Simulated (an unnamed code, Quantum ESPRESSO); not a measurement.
**BeC2 (I4/mmm): zone-centre phonons**

Which modes does BeC2 (I4/mmm) have at the zone centre?

Calculated with Quantum ESPRESSO 7.5; DFT LDA, scalar-relativistic, plane waves, JTH PAW pseudopotentials.

The structure was built from a prototype and need not be the compound's stable phase.

### Step 1. The structure

It takes space group I4/mmm (No. 139, tetragonal). Conventional cell: a = 2.717 Å, b = 2.717 Å, c = 4.481 Å, α = 90.00°, β = 90.00°, γ = 90.00°. Be has 10 C at 1.85 to 1.96 Å nearest. C has 1 C at 0.78 Å and 5 Be at 1.85 to 1.96 Å nearest. Farther neighbours are not listed.

### Step 2. A probe with smearing

A cheap run with smearing and empty bands tells whether the crystal has a gap, which decides between fixed occupations and smearing later on.

probe.in

```
&control
   calculation = 'scf'
   prefix = 'x'
   outdir = './tmp'
   pseudo_dir = './pseudo'
   tprnfor = .true.
   tstress = .true.
   verbosity = 'high'
/
&system
   ibrav = 0
   nat = 3
   ntyp = 2
   ecutwfc = 50.0
   ecutrho = 250.0
   occupations = 'smearing'
   smearing = 'gaussian'
   degauss = 0.01
/
&electrons
   conv_thr = 1.0d-07
   mixing_beta = 0.7
   electron_maxstep = 100
/
ATOMIC_SPECIES
 Be      9.0122  Be.upf
 C      12.0110  C.upf
CELL_PARAMETERS angstrom
    -1.358340000    1.358340000    2.240450000
     1.358340000   -1.358340000    2.240450000
     1.358340000    1.358340000   -2.240450000
ATOMIC_POSITIONS crystal
 Be     0.000000000   0.000000000   0.000000000
 C      0.587008000   0.587008000   0.000000000
 C      0.412992000   0.412992000   0.000000000
K_POINTS automatic
 10 10 10 0 0 0
```

Run with:

```console
$ OMP_NUM_THREADS=1 mpirun -n 4 pw.x -nk 4 -in probe.in > probe.out
```

The log of the run:

```text
[banners, grids, parts of the stress and lines that vanish by symmetry left out]
Program PWSCF v.7.5
     file Be.upf: wavefunction(s)  2P 0P renormalized
     file C.upf: wavefunction(s)  0S 2P 0P renormalized
[...]
kinetic-energy cutoff     =      50.0000  Ry
     charge density cutoff     =     250.0000  Ry
     scf convergence threshold =      1.0E-07
[...]
Exchange-correlation= SLA PW NOGX NOGC
                           (   1   4   0   0   0   0   0)
[...]
16 Sym. Ops., with inversion, found
[...]
(     0          1          0      )
                  (     0          0          1      )
[...]
( -0.0000000  1.0000000 -0.0000000 )
                  ( -0.0000000 -0.0000000  1.0000000 )
[...]
(     1          0          0      )
                  (    -1         -1         -1      )
[...]
(    -1         -1         -1      )
                  (     0          1          0      )
[...]
( -1.0000000 -0.0000000  0.0000000 )
                  (  0.0000000 -0.0000000 -1.0000000 )
[...]
number of k points=   102  Gaussian smearing, width (Ry)=  0.0100
[...]
End of self-consistent calculation
[...]
the Fermi energy is    14.5680 ev
!    total energy              =     -62.58882542 Ry
[...]
convergence has been achieved in   6 iterations
[...]
atom    1 type  1   force =     0.00000000    0.00000000    0.00000000
     atom    2 type  2   force =     0.00000000    0.00000000    6.96982561
     atom    3 type  2   force =     0.00000000    0.00000000   -6.96982561
[...]
Total force =     9.856822     Total SCF correction =     0.000128
[...]
total   stress  (Ry/bohr**3)                   (kbar)     P=     4940.32
[...]
XML data file, charge density, pseudopotentials, collected wavefunctions

   JOB DONE.
```

Elapsed: 2.8 s, on 4 MPI ranks of Arm Neoverse V1, shared host; 11 s of CPU time.

This step gave:

```yaml
volume_per_atom: 5.512 Å³
pressure: 494.0 GPa
gap_on_the_k_mesh: 0 eV
```

No gap opens on this mesh, so smearing is kept; the start stands at 494 GPa.

### Step 3. Relaxation

The relaxation runs at a cutoff a fifth above that of the response, since stress converges more slowly with the basis than frequencies do. Forces and stress are brought to rest with tight thresholds.

relax.in

```
&control
   calculation = 'vc-relax'
   prefix = 'x'
   outdir = './tmp'
   pseudo_dir = './pseudo'
   tprnfor = .true.
   tstress = .true.
   forc_conv_thr = 2.0d-05
   etot_conv_thr = 1.0d-07
   nstep = 40
/
&system
   ibrav = 0
   nat = 3
   ntyp = 2
   ecutwfc = 60
   ecutrho = 300.0
   occupations = 'smearing'
   smearing = 'mv'
   degauss = 0.02
/
&electrons
   conv_thr = 1.0d-11
   mixing_beta = 0.7
   electron_maxstep = 100
/
&ions
/
&cell
   press_conv_thr = 0.2
/
ATOMIC_SPECIES
 Be      9.0122  Be.upf
 C      12.0110  C.upf
CELL_PARAMETERS angstrom
    -1.358340000    1.358340000    2.240450000
     1.358340000   -1.358340000    2.240450000
     1.358340000    1.358340000   -2.240450000
ATOMIC_POSITIONS crystal
 Be     0.000000000   0.000000000   0.000000000
 C      0.587008000   0.587008000   0.000000000
 C      0.412992000   0.412992000   0.000000000
K_POINTS automatic
 16 16 16 0 0 0
```

Run with:

```console
$ OMP_NUM_THREADS=1 mpirun -n 4 pw.x -nk 4 -in relax.in > relax.out
```

The log of the run:

```text
[banners, grids, parts of the stress and lines that vanish by symmetry left out]
[banner, memory and clock lines left out]
Program PWSCF v.7.5

[...]
kinetic-energy cutoff     =      60.0000  Ry
     charge density cutoff     =     300.0000  Ry
     scf convergence threshold =      1.0E-11
[...]
energy convergence thresh.=      1.0E-07
     force convergence thresh. =      2.0E-05
     press convergence thresh. =      2.0E-01
     Exchange-correlation= SLA PW NOGX NOGC
                           (   1   4   0   0   0   0   0)
[...]
16 Sym. Ops., with inversion, found
[...]
number of k points=   349  Marzari-Vanderbilt smearing, width (Ry)=  0.0200
[...]
End of self-consistent calculation
[...]
the Fermi energy is    14.5426 ev
!    total energy              =     -62.59025942 Ry
[...]
convergence has been achieved in   9 iterations
[...]
atom    1 type  1   force =    -0.00000000   -0.00000000    0.00000000
     atom    2 type  2   force =     0.00000000   -0.00000000    6.96956211
     atom    3 type  2   force =    -0.00000000   -0.00000000   -6.96956211
     Total force =     9.856449     Total SCF correction =     0.000003
[...]
total   stress  (Ry/bohr**3)                   (kbar)     P=     4943.89
[...]
number of bfgs steps    =   0
[...]
CELL_PARAMETERS (angstrom)
[...]
ATOMIC_POSITIONS (crystal)
Be              -0.0000000000       -0.0000000000       -0.0000000000
C                0.6460560942        0.6460560942        0.0000000000
C                0.3539439058        0.3539439058       -0.0000000000
[...]
New effective cutoffs (rho, wfc):  294.67   59.01
[...]
End of self-consistent calculation
[...]
the Fermi energy is    11.5602 ev
!    total energy              =     -64.47603017 Ry
[...]
convergence has been achieved in   9 iterations
[...]
atom    1 type  1   force =     0.00000000    0.00000000    0.00000000
     atom    2 type  2   force =    -0.00000000   -0.00000000   -0.25514607
     atom    3 type  2   force =     0.00000000    0.00000000    0.25514607
     Total force =     0.360831     Total SCF correction =     0.000001
[...]
total   stress  (Ry/bohr**3)                   (kbar)     P=      -83.39
[...]
number of bfgs steps    =   1
[...]
CELL_PARAMETERS (angstrom)
[...]
ATOMIC_POSITIONS (crystal)
Be              -0.0000000000       -0.0000000000       -0.0000000000
[...]
New effective cutoffs (rho, wfc):  263.48   52.76
[...]
End of self-consistent calculation
[...]
the Fermi energy is    10.1136 ev
!    total energy              =     -64.52510712 Ry
[...]
convergence has been achieved in   8 iterations
[...]
atom    1 type  1   force =     0.00000000    0.00000000    0.00000000
     atom    2 type  2   force =    -0.00000000   -0.00000000   -0.26178282
     atom    3 type  2   force =     0.00000000    0.00000000    0.26178282
     Total force =     0.370217     Total SCF correction =     0.000001
[...]
total   stress  (Ry/bohr**3)                   (kbar)     P=     -121.20
[...]
number of bfgs steps    =   2
[...]
WARNING: bfgs curvature condition failed, Theta= 0.945
[...]
CELL_PARAMETERS (angstrom)
[...]
ATOMIC_POSITIONS (crystal)
[...]
total   stress  (Ry/bohr**3)                   (kbar)     P=       -2.88
[...]
number of bfgs steps    =   8
[...]
WARNING: bfgs curvature condition failed, Theta= 0.997
[...]
the Fermi energy is     5.5681 ev
!    total energy              =     -64.64459440 Ry
[...]
convergence has been achieved in   6 iterations
[...]
Total force =     0.004949     Total SCF correction =     0.000001
[...]
total   stress  (Ry/bohr**3)                   (kbar)     P=       -2.12
[...]
number of bfgs steps    =   9
[...]
the Fermi energy is     5.6244 ev
!    total energy              =     -64.64460920 Ry
[...]
convergence has been achieved in   6 iterations
[...]
Total force =     0.002072     Total SCF correction =     0.000001
[...]
total   stress  (Ry/bohr**3)                   (kbar)     P=       -0.86
[...]
number of bfgs steps    =  10
[...]
New effective cutoffs (rho, wfc):  275.18   55.77
[...]
the Fermi energy is     5.6594 ev
!    total energy              =     -64.64461216 Ry
[...]
convergence has been achieved in   6 iterations
[...]
atom    2 type  2   force =     0.00000000   -0.00000000   -0.00000193
     atom    3 type  2   force =    -0.00000000    0.00000000    0.00000193
     Total force =     0.000003     Total SCF correction =     0.000001
[...]
total   stress  (Ry/bohr**3)                   (kbar)     P=        0.02
[...]
number of bfgs steps    =  11
[...]
small trust_radius: resetting bfgs history
[...]
CELL_PARAMETERS (angstrom)
[...]
ATOMIC_POSITIONS (crystal)
[...]
New effective cutoffs (rho, wfc):  275.18   55.77
[...]
End of self-consistent calculation
[...]
the Fermi energy is     5.6593 ev
!    total energy              =     -64.64461216 Ry
[...]
convergence has been achieved in   4 iterations
[...]
atom    1 type  1   force =    -0.00000000   -0.00000000   -0.00000000
     atom    2 type  2   force =     0.00000000    0.00000000   -0.00000420
     atom    3 type  2   force =    -0.00000000    0.00000000    0.00000420
     Total force =     0.000006     Total SCF correction =     0.000000
[...]
total   stress  (Ry/bohr**3)                   (kbar)     P=        0.01
[...]
bfgs converged in  13 scf cycles and  12 bfgs steps
[...]
End of BFGS Geometry Optimization
     Final enthalpy           =     -64.6446121574 Ry
     File ./tmp/x.bfgs deleted, as requested
[...]
CELL_PARAMETERS (angstrom)
[...]
ATOMIC_POSITIONS (crystal)
[...]
C                0.6339643329        0.6339643329        0.0000000000
C                0.3660356671        0.3660356671       -0.0000000000
[...]
Final scf calculation at the relaxed structure.
[...]
kinetic-energy cutoff     =      60.0000  Ry
     charge density cutoff     =     300.0000  Ry
     scf convergence threshold =      1.0E-13
[...]
press convergence thresh. =      2.0E-01
     Exchange-correlation= SLA PW NOGX NOGC
                           (   1   4   0   0   0   0   0)
[...]
16 Sym. Ops., with inversion, found
[...]
number of k points=   349  Marzari-Vanderbilt smearing, width (Ry)=  0.0200
[...]
End of self-consistent calculation
[...]
the Fermi energy is     5.6574 ev
!    total energy              =     -64.64634575 Ry
[...]
convergence has been achieved in   9 iterations
[...]
atom    1 type  1   force =    -0.00000000   -0.00000000   -0.00000000
     atom    2 type  2   force =     0.00000000    0.00000000   -0.00029808
     atom    3 type  2   force =    -0.00000000   -0.00000000    0.00029808
     Total force =     0.000422     Total SCF correction =     0.000000
[...]
total   stress  (Ry/bohr**3)                   (kbar)     P=       -1.06
[...]
XML data file, charge density, pseudopotentials, collected wavefunctions
```

Elapsed: 2.9 min, on 4 MPI ranks.

Step by step:

```
step  energy less that of the first step (eV)  largest force (eV/Å)  pressure (GPa)  volume (Å³)
   1                                   0.0000              179.1946          494.39        16.54
   2                                 -25.6572                6.5601           -8.34        19.57
   3                                 -26.3249                6.7307          -12.12        21.13
   4                                 -27.1985                6.5388            2.99        22.85
   5                                 -27.7216                0.2222           18.58        28.31
   6                                 -27.9329                0.0821           -4.62        30.37
   7                                 -27.9490                0.3209           -1.74        29.62
   8                                 -27.9502                0.1236           -0.33        29.50
   9                                 -27.9504                0.1216           -0.29        29.43
  10                                 -27.9507                0.0900           -0.21        29.36
  11                                 -27.9509                0.0377           -0.09        29.25
  12                                 -27.9509                0.0000            0.00        29.17
  13                                 -27.9509                0.0001            0.00        29.17
  14                                 -27.9745                0.0077           -0.11        29.17
```

```
     cell as run  before   after   change
           a (Å)   2.951   3.417  +15.8 %
           b (Å)   2.951   3.417  +15.8 %
           c (Å)   2.951   3.417  +15.8 %
           α (°)  125.19  117.54   -6.1 %
           β (°)  125.19  117.54   -6.1 %
           γ (°)   81.22   94.31  +16.1 %
volume (Å³/atom)    5.51    9.72  +76.4 %
```

The atoms that moved most (Å, as changes of fractional coordinates times the final cell):

```
atom     dx     dy      dz  length
  C2  0.000  0.000   0.218   0.218
  C3  0.000  0.000  -0.218   0.218
```

The relaxed structure:

```xyz
3
Lattice="-1.7715 1.7715 2.3237 1.7715 -1.7715 2.3237 1.7715 1.7715 -2.3237" Properties=species:S:1:pos:R:3 pbc="T T T"
Be    0.0000    0.0000    0.0000
C     0.0000    0.0000    2.9462
C     0.0000    0.0000    1.7011
```

The last row of the table of steps is pw.x's closing run on a basis chosen anew for the final cell, so its energy can jump.

Read from the output:

* volume per atom: 9.723 Å³
* pressure: -0.1057 GPa

The volume changes by +76.4 % from the cell with which this run began.

### Step 4. Relaxing the cell and atoms

A variable-cell run keeps the plane waves of its start, so its end shows a stress on a fresh basis; a second run from that cell removes it.

relax.in, as its differences from that of step 3:

```diff
@@ -35,9 +35,9 @@
 CELL_PARAMETERS angstrom
-    -1.358340000    1.358340000    2.240450000
-     1.358340000   -1.358340000    2.240450000
-     1.358340000    1.358340000   -2.240450000
+    -1.771538700    1.771538700    2.323666544
+     1.771538700   -1.771538700    2.323666544
+     1.771538700    1.771538700   -2.323666544
 ATOMIC_POSITIONS crystal
  Be     0.000000000   0.000000000   0.000000000
- C      0.587008000   0.587008000   0.000000000
- C      0.412992000   0.412992000   0.000000000
+ C      0.633964333   0.633964333   0.000000000
+ C      0.366035667   0.366035667   0.000000000
 K_POINTS automatic
```

The log of the run:

```text
[banners, grids, parts of the stress and lines that vanish by symmetry left out]
[banner, memory and clock lines left out]
Program PWSCF v.7.5

[...]
kinetic-energy cutoff     =      60.0000  Ry
     charge density cutoff     =     300.0000  Ry
     scf convergence threshold =      1.0E-11
[...]
energy convergence thresh.=      1.0E-07
     force convergence thresh. =      2.0E-05
     press convergence thresh. =      2.0E-01
     Exchange-correlation= SLA PW NOGX NOGC
                           (   1   4   0   0   0   0   0)
[...]
16 Sym. Ops., with inversion, found
[...]
number of k points=   349  Marzari-Vanderbilt smearing, width (Ry)=  0.0200
[...]
End of self-consistent calculation
[...]
the Fermi energy is     5.6576 ev
!    total energy              =     -64.64634575 Ry
[...]
convergence has been achieved in   8 iterations
[...]
atom    1 type  1   force =     0.00000000    0.00000000    0.00000000
     atom    2 type  2   force =     0.00000000    0.00000000   -0.00029845
     atom    3 type  2   force =    -0.00000000   -0.00000000    0.00029845
     Total force =     0.000422     Total SCF correction =     0.000002
[...]
total   stress  (Ry/bohr**3)                   (kbar)     P=       -1.06
[...]
number of bfgs steps    =   0
[...]
CELL_PARAMETERS (angstrom)
[...]
ATOMIC_POSITIONS (crystal)
Be               0.0000000000        0.0000000000        0.0000000000
C                0.6339303496        0.6339303496       -0.0000000000
C                0.3660696504        0.3660696504        0.0000000000
[...]
New effective cutoffs (rho, wfc):  299.81   60.02
[...]
End of self-consistent calculation
[...]
the Fermi energy is     5.6627 ev
!    total energy              =     -64.64634564 Ry
[...]
convergence has been achieved in   5 iterations
[...]
atom    1 type  1   force =     0.00000000    0.00000000    0.00000000
     atom    2 type  2   force =     0.00000000    0.00000000    0.00136293
     atom    3 type  2   force =     0.00000000   -0.00000000   -0.00136293
     Total force =     0.001927     Total SCF correction =     0.000000
[...]
total   stress  (Ry/bohr**3)                   (kbar)     P=        0.37
[...]
number of bfgs steps    =   1
[...]
CELL_PARAMETERS (angstrom)
[...]
ATOMIC_POSITIONS (crystal)
[...]
!    total energy              =     -64.64634741 Ry
[...]
convergence has been achieved in   6 iterations
[...]
atom    1 type  1   force =     0.00000000    0.00000000    0.00000000
     atom    2 type  2   force =    -0.00000000   -0.00000000   -0.00007274
     atom    3 type  2   force =     0.00000000    0.00000000    0.00007274
     Total force =     0.000103     Total SCF correction =     0.000000
[...]
total   stress  (Ry/bohr**3)                   (kbar)     P=        0.05
[...]
number of bfgs steps    =   4
[...]
small trust_radius: resetting bfgs history
[...]
CELL_PARAMETERS (angstrom)
[...]
ATOMIC_POSITIONS (crystal)
[...]
New effective cutoffs (rho, wfc):  300.45   60.14
[...]
End of self-consistent calculation
[...]
the Fermi energy is     5.6813 ev
!    total energy              =     -64.64634741 Ry
[...]
convergence has been achieved in   5 iterations
[...]
atom    1 type  1   force =    -0.00000000   -0.00000000    0.00000000
     atom    2 type  2   force =     0.00000000    0.00000000    0.00011825
     atom    3 type  2   force =     0.00000000    0.00000000   -0.00011825
     Total force =     0.000167     Total SCF correction =     0.000000
[...]
total   stress  (Ry/bohr**3)                   (kbar)     P=        0.06
[...]
number of bfgs steps    =   5
[...]
Message from routine bfgs :: compute_trust_radius:
[...]
small trust_radius: resetting bfgs history
[...]
CELL_PARAMETERS (angstrom)
[...]
ATOMIC_POSITIONS (crystal)
[...]
New effective cutoffs (rho, wfc):  300.45   60.14
[...]
End of self-consistent calculation
[...]
the Fermi energy is     5.6810 ev
!    total energy              =     -64.64634739 Ry
[...]
convergence has been achieved in   5 iterations
[...]
atom    1 type  1   force =     0.00000000    0.00000000    0.00000000
     atom    2 type  2   force =    -0.00000000   -0.00000000   -0.00031670
     atom    3 type  2   force =     0.00000000    0.00000000    0.00031670
     Total force =     0.000448     Total SCF correction =     0.000000
[...]
total   stress  (Ry/bohr**3)                   (kbar)     P=       -0.20
[...]
Message from routine bfgs:
[...]
bfgs failed after   8 scf cycles and   6 bfgs steps, convergence not achieved
[...]
End of BFGS Geometry Optimization
     Final enthalpy           =     -64.6463473878 Ry
     File ./tmp/x.bfgs deleted, as requested
[...]
CELL_PARAMETERS (angstrom)
[...]
ATOMIC_POSITIONS (crystal)
[...]
C                0.6339582874        0.6339582874       -0.0000000000
C                0.3660417126        0.3660417126        0.0000000000
[...]
XML data file, charge density, pseudopotentials, collected wavefunctions
```

Wall time 80 s (4 MPI ranks).

The run stopped without converging: the BFGS search stopped short of its thresholds.

(Continued in part 2 of 3.)

[Host names and launcher messages were left out of these logs when they were recorded.]

[Logs are printed without paths, hosts, clocks, repeated set-up lines and the standing remarks that a program may print on its own settings, such as how far it seeks lower states.]

[Hosts, paths, dates, database ids (printed as entryN), source tags and the programs' standing remarks are cut or masked in the printed files.]
